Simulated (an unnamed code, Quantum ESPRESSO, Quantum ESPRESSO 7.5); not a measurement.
# Charging Mo(110), 4 layers, one monolayer of Li on longbridge sites

Wanted: the capacitance of Mo(110), 4 layers, one monolayer of Li on longbridge sites by the effective screening medium.

Method: plane-wave DFT, PBE, GBRV ultrasoft pseudopotentials (geometry by the unnamed code with PAW datasets; geometry under PBE), in Quantum ESPRESSO 7.5.

## Step 1: Starting point

The cell holds 5 atoms: 4 Mo and 1 Li. Cell: a = 2.728 Å, b = 2.728 Å, c = 24.682 Å, α = 90.0°, β = 90.0°, γ = 70.5°. It derives from Mo. Vacuum lies along c.

## Step 2: Geometry from the unnamed code

The geometry comes first, from a plane-wave PAW code, so that the later runs on this slab share one structure.

input.yaml

```yaml
crystal:
  lattice:
    - [2.2273863607, -1.575, 0.0]
    - [2.2273863607, 1.575, 0.0]
    - [0.0, 0.0, 24.6821590822]
  atoms:
    - { symbol: Mo, position: [0.0, 0.0, 0.3160177347] }
    - { symbol: Mo, position: [0.5, 0.5, 0.4062605029] }
    - { symbol: Mo, position: [0.0, 0.0, 0.4965032711] }
    - { symbol: Mo, position: [0.5, 0.5, 0.5867460393] }
    - { symbol: Li, position: [0.0, 0.0, 0.6815182406] }
kpoints:
  mp_grid: { grid: [10, 10, 1] }
hamiltonian:
  xc: pbe
scf:
  occupations: { method: fermi_dirac, width: 0.1 }
  convergence: { dr2_threshold: 1.0e-08 }
efield:
  axis: 3
  dipole_correction: true
  ramp_position: 0.97
  ramp_width: 0.04
relax:
  f_tol: 0.01
  constraints: [{ sites: [0, 1] }]
output:
  write_potential: true
  write_density: true
  volumetric_format: npy
```

Run with:

```
$ dft run input.yaml --threads 4 --pin off --max-ram 8192MiB --backend cpu --events-out ev --progress --plain --runs-dir out
```

Numbers of over 12 decimals in the logs are rounded to 6 here.

Log:

```text
Engine: dft, aarch64-unknown-linux-gnu
Pseudopotentials: kind: paw
Pseudopotential: Mo, paw, valence charge 14, recommended cutoff 420 eV (normal), Mo.paw
Pseudopotential: Li, paw, valence charge 3, recommended cutoff 420 eV (normal), Li.paw
Functional definition: PBE
  parameter kappa = 0.804
  parameter beta = 0.066725
  exchange = pbe_x(kappa = kappa, mu = beta*pi^2/3)
  correlation = pbe_c(beta = beta)
Crystal: 5 atoms, lattice volume = 173.177 Å³
Basis set: ecut = 420 eV, 3445 PW (Γ), exchange–correlation on 40×40×360 points (8 copies of the dense FFT grid, shifted against one another)
Bands: 36, of which v1, the nominal top of the filled ones, is band 30 counted from 1 (29 counted from 0)
Symmetry: 4 space group operations
Space group: Cmm2 (ITA 35), of the structure as read, at distance tolerance 5.6e-5 Å
k-points: 31 of 100
Non-local potential: Mo, projectors of the file, l = 0: 3, l = 1: 2, l = 2: 2, l = 3: 1
Non-local potential: Li, projectors of the file, l = 0: 3, l = 1: 2, l = 2: 1
PAW form: soft (Blöchl's): semilocal exchange-correlation on the pseudo side does not see the compensation charge
PAW one-centre angular grid: Mo, 590 points (default); XC on 64 Gauss nodes
PAW one-centre angular grid: Li, 110 points (default); XC on 64 Gauss nodes
Initial density: superposition of atomic densities (neutral atoms: chi_scale 0, normalization atom), corrected by the library's trained network
Initial wavefunctions: pseudopotential atomic-orbital guess
Functional: x = pbe(κ = 0.804, μ = 0.219515), c = pbe(β = 0.066725)
SCF iter   1: F=—  HF=-20026.906686 eV  |F-HF|=—  |Δ(HF+E_count)|=         —  Δρ=7.15e-3  dr2=3.75e0  ethr=1.77e-3  p=0.070 e·Å  D=7.32e-2 V/Å  ΔV_dip=-1.81 eV  dr2_dipole=2.61e0  V_vac-E_F(+/−)=3.16/4.96 eV  ⟨swp⟩=8.6  Hψ=11534  notcnv=0  defer=3
efield: sawtooth ramp at fractional position 0.9700 (set: `efield.ramp_position`, or a place that a band, a saddle search or an elastic batch's reference lends), width 0.0400; the density the first Hamiltonian is built on has a dipole p = 0.070 e·Å; the dipole correction subtracts the counter field D = 7.32e-2 V/Å, which shifts the + side's vacuum level by -1.81 eV against the − side's; the planar-averaged density in the ramp window peaks in size at 7.4e-5 e/Å³
automatic band count: the SCF goes on with 42 bands, as 36 were too few: the levels above may hold too much charge
preconditioner: auto → LDOS  [metal: Δε(μ)=0.025 eV  Ē_g=5.017 eV  σ=0.100 eV  W_gap=0.06  n_scr=16 (ndim 8)  ℏωp=14.1 eV  f_vac=0.495  D(μ)=4.01/eV (n_scr^D=16)  β→1.0]
SCF iter   2: F=—  HF=-20026.861499 eV  |F-HF|=—  |Δ(HF+E_count)|=   4.52e-2  Δρ=2.11e-3  dr2=4.39e-2  ethr=1.77e-3  p=0.050 e·Å  D=5.22e-2 V/Å  ΔV_dip=-1.29 eV  dr2_dipole=1.44e-2  V_vac-E_F(+/−)=3.42/4.71 eV  ⟨swp⟩=1.4  Hψ=1563  notcnv=0  defer=5
SCF iter   3: F=—  HF=-20026.860095 eV  |F-HF|=—  |Δ(HF+E_count)|=   1.40e-3  Δρ=7.39e-4  dr2=4.34e-3  ethr=7.44e-5  p=0.051 e·Å  D=5.29e-2 V/Å  ΔV_dip=-1.31 eV  dr2_dipole=1.73e-3  V_vac-E_F(+/−)=3.41/4.71 eV  ⟨swp⟩=1.8  Hψ=1596  notcnv=0  defer=16
SCF iter   4: F=—  HF=-20026.859827 eV  |F-HF|=—  |Δ(HF+E_count)|=   2.68e-4  Δρ=1.61e-4  dr2=2.59e-4  ethr=7.35e-6  p=0.050 e·Å  D=5.25e-2 V/Å  ΔV_dip=-1.29 eV  dr2_dipole=1.02e-4  V_vac-E_F(+/−)=3.40/4.70 eV  ⟨swp⟩=2.3  Hψ=1786  notcnv=0  defer=16
SCF iter   5: F=—  HF=-20026.859827 eV  |F-HF|=—  |Δ(HF+E_count)|=   4.91e-7  Δρ=8.69e-5  dr2=6.53e-5  ethr=4.40e-7  p=0.050 e·Å  D=5.24e-2 V/Å  ΔV_dip=-1.29 eV  dr2_dipole=3.56e-6  V_vac-E_F(+/−)=3.40/4.69 eV  ⟨swp⟩=2.5  Hψ=1965  notcnv=0  defer=16
SCF iter   6: F=—  HF=-20026.859821 eV  |F-HF|=—  |Δ(HF+E_count)|=   5.88e-6  Δρ=2.41e-5  dr2=4.62e-6  ethr=1.11e-7  p=0.050 e·Å  D=5.25e-2 V/Å  ΔV_dip=-1.30 eV  dr2_dipole=2.98e-7  V_vac-E_F(+/−)=3.39/4.69 eV  ⟨swp⟩=2.1  Hψ=1646  notcnv=0  defer=16
SCF iter   7: F=—  HF=-20026.859893 eV  |F-HF|=—  |Δ(HF+E_count)|=   7.24e-5  Δρ=1.04e-5  dr2=8.63e-7  ethr=7.84e-9  p=0.050 e·Å  D=5.25e-2 V/Å  ΔV_dip=-1.30 eV  dr2_dipole=9.67e-9  V_vac-E_F(+/−)=3.39/4.69 eV  ⟨swp⟩=2.4  Hψ=1855  notcnv=0  defer=16
SCF iter   8: F=—  HF=-20026.859893 eV  |F-HF|=—  |Δ(HF+E_count)|=   1.33e-7  Δρ=4.79e-6  dr2=1.60e-7  ethr=1.46e-9  p=0.050 e·Å  D=5.26e-2 V/Å  ΔV_dip=-1.30 eV  dr2_dipole=2.84e-9  V_vac-E_F(+/−)=3.39/4.68 eV  ⟨swp⟩=2.1  Hψ=1696  notcnv=0  defer=15
SCF iter   9: F=—  HF=-20026.859893 eV  |F-HF|=—  |Δ(HF+E_count)|=   4.82e-9  Δρ=2.34e-6  dr2=2.12e-8  ethr=2.70e-10  p=0.050 e·Å  D=5.26e-2 V/Å  ΔV_dip=-1.30 eV  dr2_dipole=6.83e-11  V_vac-E_F(+/−)=3.38/4.68 eV  ⟨swp⟩=2.2  Hψ=1782  notcnv=0  defer=15
SCF iter  10: F=-20026.859893 eV  HF=-20026.859893 eV  |F-HF|=6.69e-10  |Δ(HF+E_count)|=   4.27e-8  Δρ=7.21e-7  dr2=1.80e-9  ethr=1.69e-11  p=0.050 e·Å  D=5.27e-2 V/Å  ΔV_dip=-1.30 eV  dr2_dipole=2.22e-14  V_vac-E_F(+/−)=3.38/4.68 eV  ⟨swp⟩=9.8  Hψ=7616  notcnv=0
SCF 1 converged in 10 iterations: F = -20026.859893 eV  dr2 = 1.80e-9
  greatest PAW one-centre occupation: 1.000 electrons in one spin orbital (limit 2), on the Li atom at site 4 (counted from 0), in its partial waves of l = 0
relax step   1: F+E_penalty+E_count = -20026.85989341 eV  Δ(F+E_penalty+E_count) = +0.000e0 eV  max|allowed force component| = 2.868e-1 eV/Å  Δτ_max = 0.0000 Å  (10 SCF iters, accepted)
Bands: 42, of which v1, the nominal top of the filled ones, is band 30 counted from 1 (29 counted from 0)
Initial density: handed on by an earlier stage of this run
Initial wavefunctions: those handed on with the density
SCF iter   1: F=—  HF=-20026.931705 eV  |F-HF|=—  |Δ(HF+E_count)|=         —  Δρ=9.49e-3  dr2=2.57e0  ethr=3.10e-3  p=0.050 e·Å  D=5.27e-2 V/Å  ΔV_dip=-1.30 eV  dr2_dipole=6.43e-1  V_vac-E_F(+/−)=3.46/4.76 eV  ⟨swp⟩=3.7  Hψ=3093  notcnv=0  defer=18
efield: sawtooth ramp at fractional position 0.9700 (set: `efield.ramp_position`, or a place that a band, a saddle search or an elastic batch's reference lends), width 0.0400; the density the first Hamiltonian is built on has a dipole p = 0.050 e·Å; the dipole correction subtracts the counter field D = 5.27e-2 V/Å, which shifts the + side's vacuum level by -1.30 eV against the − side's; the planar-averaged density in the ramp window peaks in size at 6.9e-6 e/Å³
preconditioner: auto → LDOS  [metal: Δε(μ)=0.010 eV  Ē_g=5.097 eV  σ=0.100 eV  W_gap=0.02  n_scr=16 (ndim 8)  ℏωp=14.1 eV  f_vac=0.505  D(μ)=3.83/eV (n_scr^D=14)  β→1.0]
[...]
SCF iter   5: F=—  HF=-20026.874012 eV  |F-HF|=—  |Δ(HF+E_count)|=   1.01e-5  Δρ=6.87e-5  dr2=3.34e-5  ethr=6.66e-7  p=0.055 e·Å  D=5.78e-2 V/Å  ΔV_dip=-1.43 eV  dr2_dipole=9.39e-6  V_vac-E_F(+/−)=3.25/4.67 eV  ⟨swp⟩=2.0  Hψ=1597  notcnv=0  defer=24
SCF iter   6: F=—  HF=-20026.874034 eV  |F-HF|=—  |Δ(HF+E_count)|=   2.19e-5  Δρ=1.70e-5  dr2=1.75e-6  ethr=5.65e-8  p=0.055 e·Å  D=5.77e-2 V/Å  ΔV_dip=-1.42 eV  dr2_dipole=8.22e-8  V_vac-E_F(+/−)=3.25/4.68 eV  ⟨swp⟩=2.0  Hψ=1705  notcnv=0  defer=24
SCF iter   7: F=—  HF=-20026.874102 eV  |F-HF|=—  |Δ(HF+E_count)|=   6.75e-5  Δρ=5.50e-6  dr2=2.49e-7  ethr=2.96e-9  p=0.055 e·Å  D=5.76e-2 V/Å  ΔV_dip=-1.42 eV  dr2_dipole=1.59e-8  V_vac-E_F(+/−)=3.25/4.68 eV  ⟨swp⟩=2.5  Hψ=1943  notcnv=0  defer=24
SCF iter   8: F=—  HF=-20026.874102 eV  |F-HF|=—  |Δ(HF+E_count)|=   1.80e-7  Δρ=3.65e-6  dr2=6.89e-8  ethr=4.23e-10  p=0.055 e·Å  D=5.76e-2 V/Å  ΔV_dip=-1.42 eV  dr2_dipole=1.47e-10  V_vac-E_F(+/−)=3.25/4.68 eV  ⟨swp⟩=2.1  Hψ=1604  notcnv=0  defer=24
SCF iter   9: F=-20026.874102 eV  HF=-20026.874102 eV  |F-HF|=9.60e-10  |Δ(HF+E_count)|=   1.47e-8  Δρ=9.93e-7  dr2=4.76e-9  ethr=1.69e-11  p=0.055 e·Å  D=5.75e-2 V/Å  ΔV_dip=-1.42 eV  dr2_dipole=2.14e-9  V_vac-E_F(+/−)=3.26/4.68 eV  ⟨swp⟩=8.6  Hψ=8573  notcnv=0
SCF 3 converged in 9 iterations: F = -20026.874102 eV  dr2 = 4.76e-9
relax step   3: F+E_penalty+E_count = -20026.87410206 eV  Δ(F+E_penalty+E_count) = -1.421e-2 eV  max|allowed force component| = 2.442e-2 eV/Å  Δτ_max = 0.0964 Å  (9 SCF iters, accepted)
SCF iter   1: F=—  HF=-20026.874464 eV  |F-HF|=—  |Δ(HF+E_count)|=         —  Δρ=7.86e-4  dr2=5.95e-3  ethr=6.03e-4  p=0.055 e·Å  D=5.75e-2 V/Å  ΔV_dip=-1.42 eV  dr2_dipole=1.54e-4  V_vac-E_F(+/−)=3.26/4.68 eV  ⟨swp⟩=2.3  Hψ=2098  notcnv=0  defer=24
efield: sawtooth ramp at fractional position 0.9700 (set: `efield.ramp_position`, or a place that a band, a saddle search or an elastic batch's reference lends), width 0.0400; the density the first Hamiltonian is built on has a dipole p = 0.055 e·Å; the dipole correction subtracts the counter field D = 5.75e-2 V/Å, which shifts the + side's vacuum level by -1.42 eV against the − side's; the planar-averaged density in the ramp window peaks in size at 5.4e-6 e/Å³
preconditioner: auto → LDOS  [metal: Δε(μ)=0.010 eV  Ē_g=5.062 eV  σ=0.100 eV  W_gap=0.03  n_scr=16 (ndim 8)  ℏωp=14.1 eV  f_vac=0.502  D(μ)=4.42/eV (n_scr^D=16)  β→1.0]
SCF iter   2: F=—  HF=-20026.874271 eV  |F-HF|=—  |Δ(HF+E_count)|=   1.93e-4  Δρ=3.12e-4  dr2=6.13e-4  ethr=1.01e-5  p=0.056 e·Å  D=5.82e-2 V/Å  ΔV_dip=-1.44 eV  dr2_dipole=1.33e-4  V_vac-E_F(+/−)=3.24/4.68 eV  ⟨swp⟩=2.0  Hψ=1636  notcnv=0  defer=24
SCF iter   3: F=—  HF=-20026.874227 eV  |F-HF|=—  |Δ(HF+E_count)|=   4.45e-5  Δρ=1.67e-4  dr2=8.16e-5  ethr=1.04e-6  p=0.055 e·Å  D=5.79e-2 V/Å  ΔV_dip=-1.43 eV  dr2_dipole=4.87e-7  V_vac-E_F(+/−)=3.25/4.68 eV  ⟨swp⟩=2.5  Hψ=2075  notcnv=0  defer=24
SCF iter   4: F=—  HF=-20026.874231 eV  |F-HF|=—  |Δ(HF+E_count)|=   4.69e-6  Δρ=4.02e-5  dr2=1.00e-5  ethr=1.38e-7  p=0.055 e·Å  D=5.79e-2 V/Å  ΔV_dip=-1.43 eV  dr2_dipole=3.89e-7  V_vac-E_F(+/−)=3.25/4.68 eV  ⟨swp⟩=2.4  Hψ=1841  notcnv=0  defer=24
SCF iter   5: F=—  HF=-20026.874226 eV  |F-HF|=—  |Δ(HF+E_count)|=   5.42e-6  Δρ=1.41e-5  dr2=1.12e-6  ethr=1.70e-8  p=0.055 e·Å  D=5.78e-2 V/Å  ΔV_dip=-1.43 eV  dr2_dipole=8.56e-9  V_vac-E_F(+/−)=3.25/4.68 eV  ⟨swp⟩=2.2  Hψ=1807  notcnv=0  defer=24
SCF iter   6: F=—  HF=-20026.874297 eV  |F-HF|=—  |Δ(HF+E_count)|=   7.16e-5  Δρ=5.73e-6  dr2=2.10e-7  ethr=1.90e-9  p=0.055 e·Å  D=5.78e-2 V/Å  ΔV_dip=-1.43 eV  dr2_dipole=1.59e-8  V_vac-E_F(+/−)=3.25/4.68 eV  ⟨swp⟩=2.1  Hψ=1756  notcnv=0  defer=24
SCF iter   7: F=—  HF=-20026.874297 eV  |F-HF|=—  |Δ(HF+E_count)|=   3.38e-8  Δρ=2.57e-6  dr2=4.27e-8  ethr=3.55e-10  p=0.055 e·Å  D=5.77e-2 V/Å  ΔV_dip=-1.43 eV  dr2_dipole=1.19e-8  V_vac-E_F(+/−)=3.25/4.68 eV  ⟨swp⟩=2.7  Hψ=1983  notcnv=0  defer=24
SCF iter   8: F=-20026.874297 eV  HF=-20026.874297 eV  |F-HF|=6.55e-10  |Δ(HF+E_count)|=   1.96e-9  Δρ=9.81e-7  dr2=6.20e-9  ethr=1.69e-11  p=0.055 e·Å  D=5.77e-2 V/Å  ΔV_dip=-1.42 eV  dr2_dipole=1.29e-12  V_vac-E_F(+/−)=3.25/4.68 eV  ⟨swp⟩=10.0  Hψ=8078  notcnv=0
SCF 4 converged in 8 iterations: F = -20026.874297 eV  dr2 = 6.20e-9
relax step   4: F+E_penalty+E_count = -20026.87429749 eV  Δ(F+E_penalty+E_count) = -1.954e-4 eV  max|allowed force component| = 8.075e-3 eV/Å  Δτ_max = 0.0158 Å  (8 SCF iters, accepted)
NSCF: frozen V_eff on 31 k-points
the band table was solved once a step of the walk had ended and its energy, with any forces and stress, was formed, with the checks that follow a solve (6648 applications of the Hamiltonian). They found nothing against the state; the energy, forces and stress were not computed again (output.eigenvalues in the input reference)
WARN: The output density's exchange-correlation potential varies sharply where the density is thin. Do not read a vacuum level from v_tot or v_xc, or from such a field of the output density. On a cell that repeats whose density bears no net charge and no dipole along the vacuum's axis use v_es (v_loc + v_h of the components); under efield.dipole_correction with no amplitude use v_es + v_field, which holds any externa [...]
SCF converged after 8 iterations
Free energy (F): -20026.874297 eV
Harris-Foulkes:  -20026.874297 eV  (|F-HF|=6.55e-10)
Internal energy: -20026.731723 eV  (E = F + TS)
E sigma→0 (E₀):  -20026.803010 eV
Entropy (-TS):   -0.142575 eV (-28.515 meV/atom)
Fermi energy:    5.662784 eV
Dipole field:    D = 0.057708 V/Å  (p = 0.055229 e·Å, saw-weighted, corrected)
Work function:   Φ+ = 3.2524 eV   Φ− = 4.6768 eV
Levels:          The Fermi level and band energies are counted from a zero that moves with the ramp; work functions are not
--- Per-component energies (eV) ---
  E_band       = -1150.903689
  E_kinetic    = 1781.430187
  E_local      = -73490.154468  (includes V_loc(G=0)·N_el)
  E_nonlocal   = 539.360522
  E_hartree    = 35765.301772
  E_xc         = -741.676457
  E_vxc        = -925.786388  (∫ρ·V_xc dr)
  E_paw        = -12826.229862  (= ΣΔE_a)
  E_vpaw       = -588.645701  (= ΣTr[D̂ρ^β])
  E_aug_tail   = 0.000175  (compensation charges beyond the density's cutoff)
  E_efield     = 0.001594  (sawtooth field / dipole correction)
  E_vefield    = 2.281699  (∫n·V_field dr)
  E_ewald      = 28945.234815
  E_smearing   = -0.142575  (= −TS)
  E_closure    = -0.000000  (closes the sum)
  Σ components = -20026.874297   (vs F -20026.874297, Δ=0.00e0)
--- Forces (eV/Å), atoms counted from 1 ---
  atom   1  Mo     0.00000000     0.00000000     0.46594392
  atom   2  Mo     0.00000000    -0.00000000    -0.47774572
  atom   3  Mo     0.00000000     0.00000000     0.00807523
  atom   4  Mo     0.00000000     0.00000000     0.00708923
  atom   5  Li     0.00000000    -0.00000000    -0.00335252
  max |Σ_I F_I| component: 1.02e-5 eV/Å
--- Band table (eV; the first three rows and the last of 31) ---
  k-point 0: bands = [... 26 lower, 4.2386, 4.3128, 4.7920, 5.0231, 5.7993, 6.1407, 6.7028, 6.8867, ... 8 higher]
  k-point 1: bands = [... 26 lower, 4.0536, 4.3688, 4.8015, 4.9645, 5.6442, 5.9687, 6.5058, 6.7079, ... 8 higher]
  k-point 2: bands = [... 26 lower, 3.9911, 4.2101, 4.6334, 4.9376, 5.6181, 6.2047, 6.6537, 6.7284, ... 8 higher]
  k-point 30: bands = [... 26 lower, 5.8105, 6.1468, 6.4061, 6.6458, 6.9739, 7.7010, 8.5221, 8.5242, ... 8 higher]
--- Relaxed structure (4 steps of the walk, 3 accepted, 0 SCFs on fresh bases) ---
  F+E_penalty+E_count = -20026.87429749 eV   max|allowed force component| = 8.075e-3 eV/Å
  atoms:
    - { symbol: Mo, position: [0.0, 0.0, 0.316018] }
    - { symbol: Mo, position: [0.500000, 0.500000, 0.406261] }
    - { symbol: Mo, position: [-2.7228000436259275e-19, 2.7228000436259275e-19, 0.497129] }
    - { symbol: Mo, position: [0.500000, 0.500000, 0.586265] }
    - { symbol: Li, position: [1.9776404234519792e-18, -1.9776404234519792e-18, 0.676972] }
```

Run time: 18 s. Hardware: 4 threads of Arm Neoverse V2, shared host; peak memory 0.54 GiB; 69 s of CPU time.

Relaxation path:

```
step  energy less that of the first step (eV)  largest force component (eV/Å)
   1                                   0.0000                          0.2868
   2                                   0.0023                          0.3371
   3                                  -0.0142                          0.0244
   4                                  -0.0144                          0.0081
```

Relaxation step 2 was tried and not accepted.

Forces are held to the 4 operations that the run works with; a distortion that breaks them can't arise in this run.

The atoms that moved most (Å):

| atom | dx | dy | dz | length |
| --- | --- | --- | --- | --- |
| Li5 | 0.000 | 0.000 | -0.112 | 0.112 |
| Mo3 | 0.000 | 0.000 | 0.015 | 0.015 |
| Mo4 | 0.000 | 0.000 | -0.012 | 0.012 |

Final coordinates:

```xyz
5
Lattice="2.2274 -1.5750 0.0000 2.2274 1.5750 0.0000 0.0000 0.0000 24.6822" Properties=species:S:1:pos:R:3
Mo    0.0000    0.0000    7.8000
Mo    2.2274    0.0000   10.0274
Mo    0.0000    0.0000   12.2702
Mo    2.2274    0.0000   14.4703
Li    0.0000    0.0000   16.7091
```

The relaxation lowers the energy by 3 meV an atom. Held were the atoms numbered 1 and 2; the forces quoted are those on the free ones.

Read from the output:

```
free energy                     : -20026.8743 eV
energy at zero smearing         : -20026.8030 eV
smearing term TS                : 0.1426 eV
Fermi energy                    : 5.663 eV
symmetry operations             : 4
work function of the upper face : 3.252 eV
work function of the lower face : 4.677 eV
dipole along the normal         : 0.05523 e·Å
```

(Continued in part 2 of 5.)

[Logs are printed without paths, hosts, clocks, repeated set-up lines and the standing remarks that a program may print on its own settings, such as how far it seeks lower states.]

[Hosts, paths, dates, database ids (printed as entryN), source tags and the programs' standing remarks are cut or masked in the printed files.]

[Maps of the electrostatic potential energy from the unnamed code leave out the sawtooth potential of an applied field or a dipole correction, so their vacuum need not be flat; planar profiles and work functions include it.]
